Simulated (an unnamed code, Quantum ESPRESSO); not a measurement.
# Band offsets of the GaAs/ZnSe(110) superlattice, 5 + 5 layers, a = 5.63 Å, part 2 of 7

Wanted: the band alignment of the GaAs/ZnSe(110) superlattice, 5 + 5 layers, a = 5.63 Å.

Quantum ESPRESSO 7.5; plane-wave DFT, LDA, GBRV ultrasoft pseudopotentials; cross-check by the unnamed code with PAW datasets.

So far. Step 3 (SCF with pw.x of bulk GaAs): The run needed 9 iterations to bring the estimated error under 1e-07 Ry.

## Step 4: Band structure of bulk GaAs

The density is frozen and the levels are solved along a path.

a.bands.in reads:

```
&control
  prefix = 'a.bands'
  outdir = './out'
  pseudo_dir = './pseudo'
  calculation = 'bands'
/
&system
  ibrav = 0
  nat = 4
  ntyp = 2
  ecutwfc = 40
  ecutrho = 200
  occupations = 'smearing'
  smearing = 'fd'
  degauss = 0.002
  nbnd = 32
/
&electrons
  conv_thr = 1e-07
  mixing_beta = 0.5
  electron_maxstep = 120
/
ATOMIC_SPECIES
  Ga  69.7230  ga_lda_v1.4.uspp.F.UPF
  As  74.9216  as_lda_v1.uspp.F.UPF
CELL_PARAMETERS angstrom
  5.63000000000000 0.00000000000000 0.00000000000000
  0.00000000000000 3.98101117808026 0.00000000000000
  0.00000000000000 0.00000000000000 3.98101117808026
ATOMIC_POSITIONS crystal
  Ga  0.000000000000 0.000000000000 0.000000000000
  As  0.250000000000 0.500000000000 0.000000000000
  Ga  0.500000000000 0.500000000000 0.500000000000
  As  0.750000000000 0.000000000000 0.500000000000
K_POINTS crystal_b
6
  0.0000000000 0.0000000000 0.0000000000 20
  1.0000000000 0.0000000000 0.0000000000 1
  0.0000000000 0.0000000000 0.0000000000 20
  0.5000000000 0.0000000000 0.5000000000 1
  0.0000000000 0.0000000000 0.0000000000 20
  0.0000000000 0.5000000000 0.5000000000 1
```

Command:

```sh
$ cp -r out/a.save out/a.bands.save
$ cp out/a.xml out/a.bands.xml
$ OMP_NUM_THREADS=1 mpirun -n 4 pw.x -nk 4 -in a.bands.in > a.bands.out
```

The log of the run:

```text
[banner, memory and clock lines left out]
Program PWSCF v.7.5 starts

          URL

     Atomic positions and unit cell read from directory:
     ./out/a.bands.save/

     Found identity + (  0.5000 -0.5000 -0.5000) symmetry
     This is a supercell, fractional translations are disabled
     Message from routine setup:
     using ibrav=0 with symmetry is DISCOURAGED, use correct ibrav instead

     G-vector sticks info

     bravais-lattice index     =            0
     lattice parameter (alat)  =      10.6392  a.u.
     unit-cell volume          =     602.1321 (a.u.)^3
     number of atoms/cell      =            4
     number of atomic types    =            2
     number of electrons       =        48.00
     number of Kohn-Sham states=           32
     kinetic-energy cutoff     =      40.0000  Ry
     charge density cutoff     =     200.0000  Ry
     Exchange-correlation= SLA  PZ   NOGX NOGC
                           (   1   1   0   0   0   0   0)

     celldm(1)=  10.639158  celldm(2)=   0.000000  celldm(3)=   0.000000
     celldm(4)=   0.000000  celldm(5)=   0.000000  celldm(6)=   0.000000

     crystal axes: (cart. coord. in units of alat)
               a(1) = (   1.000000   0.000000   0.000000 )
               a(2) = (   0.000000   0.707107   0.000000 )
               a(3) = (   0.000000   0.000000   0.707107 )

     reciprocal axes: (cart. coord. in units 2 pi/alat)
               b(1) = (  1.000000  0.000000  0.000000 )
               b(2) = (  0.000000  1.414214  0.000000 )
               b(3) = (  0.000000  0.000000  1.414214 )

     PseudoPot. # 1 for Ga read from file:
     ./pseudo/ga_lda_v1.4.uspp.F.UPF
     Pseudo is Ultrasoft + core correction, Zval = 19.0
     Generated by new atomic code, or converted to UPF format
     Using radial grid of  871 points,  6 beta functions with:
                l(1) =   0
                l(2) =   0
                l(3) =   1
                l(4) =   1
                l(5) =   2
                l(6) =   2
     Q(r) pseudized with  8 coefficients,  rinner =    1.250   1.250   1.250
                                                       1.250   1.250

     PseudoPot. # 2 for As read from file:
     ./pseudo/as_lda_v1.uspp.F.UPF
     Pseudo is Ultrasoft + core correction, Zval =  5.0
     Generated by new atomic code, or converted to UPF format
     Using radial grid of  875 points,  6 beta functions with:
                l(1) =   0
                l(2) =   0
                l(3) =   1
                l(4) =   1
                l(5) =   2
                l(6) =   2
     Q(r) pseudized with  8 coefficients,  rinner =    1.300   1.300   1.300
                                                       1.300   1.300

     atomic species   valence    mass     pseudopotential
     Ga               19.00    69.72300     Ga( 1.00)
     As                5.00    74.92160     As( 1.00)

      8 Sym. Ops. (no inversion) found

   Cartesian axes

     site n.     atom                  positions (alat units)
         1        Ga     tau(   1) = (   0.0000000   0.0000000   0.0000000  )
         2        As     tau(   2) = (   0.2500000   0.3535534   0.0000000  )
         3        Ga     tau(   3) = (   0.5000000   0.3535534   0.3535534  )
         4        As     tau(   4) = (   0.7500000   0.0000000   0.3535534  )

     number of k points=    63  Fermi-Dirac smearing, width (Ry)=  0.0020
                       cart. coord. in units 2pi/alat
        k(    1) = (   0.0000000   0.0000000   0.0000000), wk =   0.0317460
        k(    2) = (   0.0500000   0.0000000   0.0000000), wk =   0.0317460
        k(    3) = (   0.1000000   0.0000000   0.0000000), wk =   0.0317460
        k(    4) = (   0.1500000   0.0000000   0.0000000), wk =   0.0317460
        k(    5) = (   0.2000000   0.0000000   0.0000000), wk =   0.0317460
        k(    6) = (   0.2500000   0.0000000   0.0000000), wk =   0.0317460
        k(    7) = (   0.3000000   0.0000000   0.0000000), wk =   0.0317460
        k(    8) = (   0.3500000   0.0000000   0.0000000), wk =   0.0317460
        k(    9) = (   0.4000000   0.0000000   0.0000000), wk =   0.0317460
        k(   10) = (   0.4500000   0.0000000   0.0000000), wk =   0.0317460
        k(   11) = (   0.5000000   0.0000000   0.0000000), wk =   0.0317460
        k(   12) = (   0.5500000   0.0000000   0.0000000), wk =   0.0317460
        k(   13) = (   0.6000000   0.0000000   0.0000000), wk =   0.0317460
        k(   14) = (   0.6500000   0.0000000   0.0000000), wk =   0.0317460
        k(   15) = (   0.7000000   0.0000000   0.0000000), wk =   0.0317460
        k(   16) = (   0.7500000   0.0000000   0.0000000), wk =   0.0317460
        k(   17) = (   0.8000000   0.0000000   0.0000000), wk =   0.0317460
        k(   18) = (   0.8500000   0.0000000   0.0000000), wk =   0.0317460
        k(   19) = (   0.9000000   0.0000000   0.0000000), wk =   0.0317460
        k(   20) = (   0.9500000   0.0000000   0.0000000), wk =   0.0317460
        k(   21) = (   1.0000000   0.0000000   0.0000000), wk =   0.0317460
        k(   22) = (   0.0000000   0.0000000   0.0000000), wk =   0.0317460
        k(   23) = (   0.0250000   0.0000000   0.0353553), wk =   0.0317460
        k(   24) = (   0.0500000   0.0000000   0.0707107), wk =   0.0317460
        k(   25) = (   0.0750000   0.0000000   0.1060660), wk =   0.0317460
        k(   26) = (   0.1000000   0.0000000   0.1414214), wk =   0.0317460
        k(   27) = (   0.1250000   0.0000000   0.1767767), wk =   0.0317460
        k(   28) = (   0.1500000   0.0000000   0.2121320), wk =   0.0317460
        k(   29) = (   0.1750000   0.0000000   0.2474874), wk =   0.0317460
        k(   30) = (   0.2000000   0.0000000   0.2828427), wk =   0.0317460
        k(   31) = (   0.2250000   0.0000000   0.3181981), wk =   0.0317460
        k(   32) = (   0.2500000   0.0000000   0.3535534), wk =   0.0317460
        k(   33) = (   0.2750000   0.0000000   0.3889087), wk =   0.0317460
        k(   34) = (   0.3000000   0.0000000   0.4242641), wk =   0.0317460
        k(   35) = (   0.3250000   0.0000000   0.4596194), wk =   0.0317460
        k(   36) = (   0.3500000   0.0000000   0.4949747), wk =   0.0317460
        k(   37) = (   0.3750000   0.0000000   0.5303301), wk =   0.0317460
        k(   38) = (   0.4000000   0.0000000   0.5656854), wk =   0.0317460
        k(   39) = (   0.4250000   0.0000000   0.6010408), wk =   0.0317460
        k(   40) = (   0.4500000   0.0000000   0.6363961), wk =   0.0317460
        k(   41) = (   0.4750000   0.0000000   0.6717514), wk =   0.0317460
        k(   42) = (   0.5000000   0.0000000   0.7071068), wk =   0.0317460
        k(   43) = (   0.0000000   0.0000000   0.0000000), wk =   0.0317460
[...]
8.0167   8.0905  11.7009  11.7316  11.7318  11.7579  14.7462  14.7808

          k = 0.5000 0.0000 0.7071 (  2520 PWs)   bands (ev):

   -86.8312 -86.8311 -86.8310 -86.8306 -86.8305 -86.8302  -7.8102  -7.8100
    -7.7050  -7.7049  -7.7047  -7.7047  -7.6379  -7.6377  -7.6375  -7.6373
    -3.9418  -3.9417   0.3631   0.3632   5.9698   5.9698   5.9701   5.9701
     8.0115   8.0115  11.7286  11.7287  11.7288  11.7288  14.7431  14.7431

          k = 0.0000 0.0000 0.0000 (  2541 PWs)   bands (ev):

   -86.8314 -86.8312 -86.8312 -86.8307 -86.8304 -86.8304  -7.8428  -7.7252
    -7.7252  -7.7250  -7.6734  -7.6734  -7.6695  -7.6420  -7.6417  -7.6279
    -5.7473  -3.1859   0.1854   4.4023   4.4023   7.1341   7.1347   7.1347
     7.5169   8.4527   8.6724  10.8209  10.8209  10.8209  14.5524  17.3093

          k = 0.0000 0.0354 0.0354 (  2549 PWs)   bands (ev):

   -86.8313 -86.8312 -86.8312 -86.8308 -86.8306 -86.8305  -7.8425  -7.7263
    -7.7249  -7.7248  -7.6738  -7.6738  -7.6688  -7.6420  -7.6417  -7.6280
    -5.7372  -3.1844   0.1895   4.3757   4.3804   6.8328   7.0992   7.0997
     7.8173   8.5040   8.7249  10.7807  10.8680  10.8681  14.6157  17.1494

          k = 0.0000 0.0707 0.0707 (  2561 PWs)   bands (ev):

   -86.8313 -86.8312 -86.8312 -86.8309 -86.8307 -86.8307  -7.8416  -7.7293
    -7.7241  -7.7239  -7.6751  -7.6747  -7.6674  -7.6423  -7.6416  -7.6285
    -5.7070  -3.1801   0.2015   4.3005   4.3187   6.3982   6.9999   7.0004
     8.2461   8.6540   8.8777  10.6685  11.0040  11.0040  14.7965  16.6840

          k = 0.0000 0.1061 0.1061 (  2575 PWs)   bands (ev):

   -86.8314 -86.8313 -86.8312 -86.8309 -86.8308 -86.8307  -7.8402  -7.7341
    -7.7226  -7.7224  -7.6771  -7.6755  -7.6656  -7.6429  -7.6412  -7.6292
    -5.6569  -3.1734   0.2207   4.1892   4.2281   5.9543   6.8496   6.8502
     8.6747   8.8919   9.1187  10.5050  11.2151  11.2152  15.0706  16.1699

          k = 0.0000 0.1414 0.1414 (  2593 PWs)   bands (ev):

   -86.8315 -86.8314 -86.8313 -86.8310 -86.8309 -86.8308  -7.8385  -7.7405
    -7.7206  -7.7204  -7.6798  -7.6763  -7.6636  -7.6438  -7.6406  -7.6303
    -5.5874  -3.1649   0.2455   4.0571   4.1217   5.5111   6.6642   6.6647
     9.0817   9.2043   9.4327  10.3157  11.4855  11.4856  15.3620  15.7285

          k = 0.0000 0.1768 0.1768 (  2589 PWs)   bands (ev):

   -86.8315 -86.8314 -86.8313 -86.8310 -86.8309 -86.8308  -7.8364  -7.7481
    -7.7180  -7.7179  -7.6827  -7.6769  -7.6615  -7.6450  -7.6399  -7.6315
    -5.4989  -3.1555   0.2740   3.9191   4.0122   5.0712   6.4576   6.4582
     9.4349   9.5784   9.8048  10.1358  11.8006  11.8008  15.1323  15.2555

          k = 0.0000 0.2121 0.2121 (  2587 PWs)   bands (ev):

   -86.8315 -86.8315 -86.8313 -86.8309 -86.8308 -86.8308  -7.8343  -7.7565
    -7.7151  -7.7149  -7.6857  -7.6774  -7.6593  -7.6464  -7.6391  -7.6329
    -5.3923  -3.1460   0.3036   3.7882   3.9100   4.6359   6.2409   6.2414
     9.6197  10.0031  10.0726  10.2211  12.1492  12.1494  14.6299  14.7601

          k = 0.0000 0.2475 0.2475 (  2581 PWs)   bands (ev):

   -86.8315 -86.8314 -86.8313 -86.8309 -86.8308 -86.8308  -7.8323  -7.7655
    -7.7117  -7.7115  -7.6885  -7.6778  -7.6573  -7.6481  -7.6382  -7.6344
    -5.2682  -3.1374   0.3314   3.6750   3.8230   4.2059   6.0222   6.0227
     9.5283  10.2165  10.4683  10.6670  12.5228  12.5229  14.0040  14.3166

          k = 0.0000 0.2828 0.2828 (  2581 PWs)   bands (ev):

   -86.8315 -86.8315 -86.8313 -86.8309 -86.8308 -86.8307  -7.8306  -7.7747
    -7.7080  -7.7078  -7.6907  -7.6781  -7.6554  -7.6500  -7.6372  -7.6358
    -5.1275  -3.1305   0.3542   3.5878   3.7571   3.7820   5.8072   5.8077
     9.3528  10.3521  10.9626  11.1208  12.9150  12.9151  13.3932  13.7731

          k = 0.0000 0.3182 0.3182 (  2569 PWs)   bands (ev):

   -86.8314 -86.8313 -86.8312 -86.8308 -86.8308 -86.8306  -7.8296  -7.7840
    -7.7041  -7.7039  -7.6922  -7.6782  -7.6541  -7.6520  -7.6368  -7.6361
    -4.9714  -3.1260   0.3692   3.3650   3.5328   3.7161   5.6003   5.6008
     9.1729  10.3862  11.4595  11.5300  12.8259  13.3095  13.3212  13.3214

          k = 0.0000 0.3536 0.3536 (  2555 PWs)   bands (ev):

   -86.8314 -86.8313 -86.8312 -86.8308 -86.8305 -86.8305  -7.8292  -7.7930
    -7.7000  -7.6998  -7.6927  -7.6783  -7.6542  -7.6536  -7.6372  -7.6350
    -4.8012  -3.1245   0.3745   2.9561   3.5140   3.7022   5.4047   5.4052
     9.0046  10.3136  11.7284  11.7752  12.4867  13.0929  13.7379  13.7380

          k = 0.0000 0.3889 0.3889 (  2553 PWs)   bands (ev):

   -86.8314 -86.8311 -86.8311 -86.8309 -86.8306 -86.8305  -7.8296  -7.8016
    -7.6959  -7.6957  -7.6922  -7.6782  -7.6564  -7.6540  -7.6369  -7.6339
    -4.6186  -3.1261   0.3693   2.5568   3.5327   3.7161   5.2227   5.2232
     8.8535  10.1608  11.4597  11.5300  12.8258  13.3096  14.1621  14.1623

          k = 0.0000 0.4243 0.4243 (  2557 PWs)   bands (ev):

   -86.8314 -86.8311 -86.8311 -86.8309 -86.8306 -86.8305  -7.8307  -7.8097
    -7.6919  -7.6918  -7.6906  -7.6781  -7.6586  -7.6553  -7.6359  -7.6329
    -4.4256  -3.1305   0.3543   2.1692   3.5876   3.7571   5.0562   5.0567
     8.7225   9.9612  10.9627  11.1208  13.3930  13.7732  14.5914  14.5915

          k = 0.0000 0.4596 0.4596 (  2561 PWs)   bands (ev):

   -86.8315 -86.8311 -86.8311 -86.8310 -86.8306 -86.8306  -7.8324  -7.8171
    -7.6885  -7.6881  -7.6878  -7.6778  -7.6608  -7.6571  -7.6346  -7.6319
    -4.2253  -3.1374   0.3315   1.7963   3.6748   3.8230   4.9066   4.9070
     8.6132   9.7420  10.4685  10.6669  14.0038  14.3167  15.0229  15.0230

          k = 0.0000 0.4950 0.4950 (  2563 PWs)   bands (ev):

   -86.8315 -86.8311 -86.8311 -86.8310 -86.8306 -86.8306  -7.8344  -7.8237
    -7.6856  -7.6845  -7.6843  -7.6774  -7.6628  -7.6592  -7.6331  -7.6309
    -4.0214  -3.1460   0.3037   1.4421   3.7880   3.9100   4.7750   4.7754
     8.5269   9.5218  10.0033  10.2211  14.6297  14.8854  15.4533  15.4535

          k = 0.0000 0.5303 0.5303 (  2572 PWs)   bands (ev):

   -86.8315 -86.8312 -86.8312 -86.8311 -86.8307 -86.8306  -7.8366  -7.8295
    -7.6826  -7.6813  -7.6811  -7.6769  -7.6646  -7.6613  -7.6318  -7.6301
    -3.8192  -3.1555   0.2742   1.1121   3.9189   4.0122   4.6623   4.6628
     8.4642   9.3123   9.5786   9.8048  15.2554  15.4541  15.8776  15.8777

          k = 0.0000 0.5657 0.5657 (  2584 PWs)   bands (ev):

   -86.8316 -86.8313 -86.8312 -86.8311 -86.8308 -86.8307  -7.8386  -7.8342
    -7.6797  -7.6786  -7.6784  -7.6763  -7.6662  -7.6635  -7.6305  -7.6294
    -3.6263  -3.1650   0.2457   0.8141   4.0568   4.1217   4.5692   4.5697
     8.4254   9.1213   9.2044   9.4327  15.8620  16.0014  16.2872  16.2874

          k = 0.0000 0.6010 0.6010 (  2566 PWs)   bands (ev):

   -86.8315 -86.8311 -86.8311 -86.8310 -86.8307 -86.8306  -7.8404  -7.8380
    -7.6770  -7.6763  -7.6761  -7.6755  -7.6675  -7.6655  -7.6295  -7.6288
    -3.4529  -3.1735   0.2209   0.5586   4.1888   4.2281   4.4963   4.4968
     8.4103   8.8920   8.9539   9.1187  16.4207  16.5014  16.6678  16.6680

          k = 0.0000 0.6364 0.6364 (  2560 PWs)   bands (ev):

   -86.8315 -86.8311 -86.8310 -86.8310 -86.8306 -86.8305  -7.8418  -7.8407
    -7.6750  -7.6747  -7.6746  -7.6744  -7.6684  -7.6672  -7.6287  -7.6284
    -3.3120  -3.1802   0.2017   0.3589   4.3001   4.3188   4.4440   4.4444
     8.4169   8.6542   8.8151   8.8778  16.8860  16.9184  16.9937  16.9939

          k = 0.0000 0.6718 0.6718 (  2576 PWs)   bands (ev):

   -86.8316 -86.8312 -86.8312 -86.8311 -86.8307 -86.8306  -7.8427  -7.8424
    -7.6738  -7.6738  -7.6737  -7.6734  -7.6690  -7.6686  -7.6283  -7.6281
    -3.2187  -3.1844   0.1897   0.2302   4.3752   4.3804   4.4124   4.4129
     8.4383   8.5042   8.7138   8.7250  17.1988  17.2048  17.2240  17.2241

          k = 0.0000 0.7071 0.7071 (  2596 PWs)   bands (ev):

   -86.8316 -86.8313 -86.8313 -86.8312 -86.8308 -86.8308  -7.8430  -7.8430
    -7.6735  -7.6734  -7.6734  -7.6730  -7.6693  -7.6691  -7.6282  -7.6280
    -3.1859  -3.1859   0.1855   0.1856   4.4019   4.4019   4.4023   4.4023
     8.4528   8.4528   8.6725   8.6725  17.3090  17.3090  17.3092  17.3092

     XML data file, pseudopotentials, collected wavefunctions

```

Hardware: 4 MPI ranks of Arm Neoverse V1, shared host.

This step gave:

| Quantity | Value |
| --- | --- |
| valence top, on the run's zero | 7.135 eV |
| conduction bottom, on the run's zero | 7.517 eV |
| gap by band count | 0.3822 eV |

Band numbers count within the set of bands kept for display; the cell holds two formula units, so the X point along 001 folds onto the zone centre. Electronic bands along the path, in eV, zero at the Fermi level, which the smearing puts inside the gap; v1 is the highest filled band, c1 the lowest empty one:

| point | v4 | v3 | v2 | v1 | c1 | c2 | c3 | c4 |
| --- | --- | --- | --- | --- | --- | --- | --- | --- |
| L | -1.37 | -1.37 | -1.37 | -1.37 | 0.67 | 0.67 | 4.39 | 4.39 |
| halfway | -3.53 | -2.29 | -0.90 | -0.90 | 1.13 | 1.88 | 4.36 | 4.36 |
| Γ | -2.94 | -0.21 | -0.21 | -0.21 | 0.17 | 1.11 | 1.33 | 3.48 |
| halfway | -3.83 | -3.64 | -1.94 | -1.94 | 1.66 | 2.97 | 4.39 | 4.43 |
| X | -2.94 | -2.94 | -2.94 | -2.94 | 1.11 | 1.11 | 1.33 | 1.33 |

## Step 5: Potential by pp.x of bulk GaAs

plot_num = 11 writes the bare and Hartree potential, whose mean serves as the common reference.

a.pot.in reads:

```
&inputpp
  prefix = 'a'
  outdir = './out'
  filplot = 'a.pot.dat'
  plot_num = 11
/
```

Command:

```sh
$ OMP_NUM_THREADS=1 mpirun -n 4 pp.x -in a.pot.in > a.pot.out
```

The log of the run:

```text
[banner, memory and clock lines left out]
Program POST-PROC v.7.5 starts

          URL

     ./out/a.save/

     IMPORTANT: XC functional enforced from input :
     Exchange-correlation= PZ
                           (   1   1   0   0   0   0   0)
     Any further DFT definition will be discarded
     Please, verify this is what you really want

     Calling punch_plot, plot_num =  11
     Writing data to file  a.pot.dat
     Message from routine chdens:
     namelist plot not found or invalid, exiting
```

Electrostatic potential energy of an electron; zero at the Fermi level, which the smearing puts inside the gap. Table of potential energy, planar mean by z:

| z (Å) | potential energy, planar mean (eV) |
| --- | --- |
| 0.00 | 9.02 |
| 0.11 | 8.35 |
| 0.22 | 6.46 |
| 0.33 | 3.75 |
| 0.44 | 0.959 |
| 0.55 | -0.996 |
| 0.66 | -1.50 |
| 0.77 | -0.838 |
| 0.88 | -0.149 |
| 1.00 | 0.0464 |
| 1.11 | -0.149 |
| 1.22 | -0.838 |
| 1.33 | -1.50 |
| 1.44 | -0.996 |
| 1.55 | 0.959 |
| 1.66 | 3.75 |
| 1.77 | 6.46 |
| 1.88 | 8.35 |
| 1.99 | 9.02 |
| 2.10 | 8.35 |
| 2.21 | 6.46 |
| 2.32 | 3.75 |
| 2.43 | 0.959 |
| 2.54 | -0.996 |
| 2.65 | -1.50 |
| 2.76 | -0.838 |
| 2.88 | -0.149 |
| 2.99 | 0.0464 |
| 3.10 | -0.149 |
| 3.21 | -0.838 |
| 3.32 | -1.50 |
| 3.43 | -0.996 |
| 3.54 | 0.959 |
| 3.65 | 3.75 |
| 3.76 | 6.46 |
| 3.87 | 8.35 |

## Step 6: Macroscopic average of bulk GaAs

A running mean over one period damps the atomic wiggles and leaves the mean of this pseudopotential's potential.

a.avg.in reads:

```
1
a.pot.dat
1.0
40
3
7.5230208256
```

Command:

```sh
$ OMP_NUM_THREADS=1 average.x < a.avg.in > a.avg.out
```

The log of the run:

```text
[banner, memory and clock lines left out]
Program AVERAGE v.7.5 starts

          URL

     Reading header from file  a.pot.dat
     Reading data from file  a.pot.dat
     Output written to file avg.dat

[...]
```

Read from the output:

```
average.x's running mean over the crystal, on the run's own zero                  : 9.627 eV
mean potential by an exact Fourier window over the crystal, on the run's own zero : 9.627 eV
```

Electrostatic potential energy of an electron; zero at the Fermi level, which the smearing puts inside the gap; window 3.9810 Å. The potential energy, running mean stays at 2.28 eV for z from 0 to 3.88 Å.

[end of part 2 of 7]

[Logs are printed without paths, hosts, clocks, repeated set-up lines and the standing remarks that a program may print on its own settings, such as how far it seeks lower states.]

[Hosts, paths, dates, database ids (printed as entryN), source tags and the programs' standing remarks are cut or masked in the printed files.]

[Maps of the electrostatic potential energy from the unnamed code leave out the sawtooth potential of an applied field or a dipole correction, so their vacuum need not be flat; planar profiles and work functions include it.]
